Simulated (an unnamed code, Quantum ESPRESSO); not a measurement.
# Calculated records

```xyz
2
Lattice="3.172 0.000 0.000 0.000 3.172 0.000 0.000 0.000 3.172" Properties=species:S:1:pos:R:3 pbc="T T T" subject="Mode couplings of MoW in the B2 ordering in a second program" method="DFT PBE, scalar-relativistic, plane waves, PAW (and 1 further level or step)" program="unnamed code and Quantum ESPRESSO 7.5" settings_of_one_run="cutoff 420 eV, 6×6×6 k-mesh, Fermi-Dirac occupations, smearing width 0.1 eV, 8×8×8 scattering mesh, electron occupations off, 2×2×2 q-mesh" notes="The structure was built from a prototype and need not be the compound’s stable phase. The resistivity is not converged: the component that moves most changes by 33 % between the two finest meshes at 300 K. No spin–orbit coupling, which matters for W. The structure is a hand-built model. In the run quoted no mode is imaginary at the wavevectors of the 2×2×2 mesh; wavevectors off that mesh are interpolated. Only scattering by harmonic phonons counts; impurities, grain boundaries and thermal expansion are left out. The structure was built by hand as an ordered model, and its stability against other phases was not tested." run="PBE, q 2×2×2, k 6×6×6, scattering 8×8×8 (Fermi–Dirac smearing of 0.1 eV)" coupling_constant_lambda="0.345" log_mean_phonon_energy_omega_log="20.8 meV" states_at_the_fermi_level="0.499 states/eV/spin/cell" resistivity_at_300_k="7.09 μΩ cm" drude_plasma_energy="6.90 eV" resistivity_times_mean_free_path="8.33 × 10⁻¹⁶ Ω m²" change_between_its_two_finest_scattering_meshes="λ 21 %, resistivity at 300 K 33 %" time_of_that_run="22 s" coupling_lambda_by_gaussian_sums_at_0p2_ev_quantum_espresso_gbrv_cutoff_612_ev_q_2x2x2_k_6x6x6="0.245" coupling_lambda_by_gaussian_sums_at_0p2_ev_quantum_espresso_gbrv_cutoff_476_ev_q_2x2x2_k_6x6x6="0.242" coupling_lambda_by_gaussian_sums_at_0p2_ev_quantum_espresso_gbrv_cutoff_612_ev_q_2x2x2_k_10x10x10="0.637"
Mo    0.000    0.000    0.000
W     1.586    1.586    1.586
```

Wall times in the study that this comes from, which may hold more runs than are used here (PBE, MoW, 2 atoms), on shared hosts:

| program | run | k-mesh | cutoff | q-mesh | dense mesh | hardware | wall time |
| --- | --- | --- | --- | --- | --- | --- | --- |
| unnamed code | SCF | 6×6×6 | 420 eV | – | – | 4 threads of Arm Neoverse V1 | 0.39 s |
| unnamed code | cell relaxation | 10×10×10 | 420 eV | – | – | 4 threads of Arm Neoverse V1 | 3.2 s |
| unnamed code | DFPT phonons and electron-phonon coupling | 6×6×6 | 420 eV | 2×2×2 | 8×8×8 | 4 threads of Arm Neoverse V1 | 22 s |

Each time is that of one step. Some steps read the files of earlier runs, which need not all be listed here.

[Logs are printed without paths, hosts, clocks, repeated set-up lines and the standing remarks that a program may print on its own settings, such as how far it seeks lower states.]

[Hosts, paths, dates, database ids (printed as entryN), source tags and the programs' standing remarks are cut or masked in the printed files.]
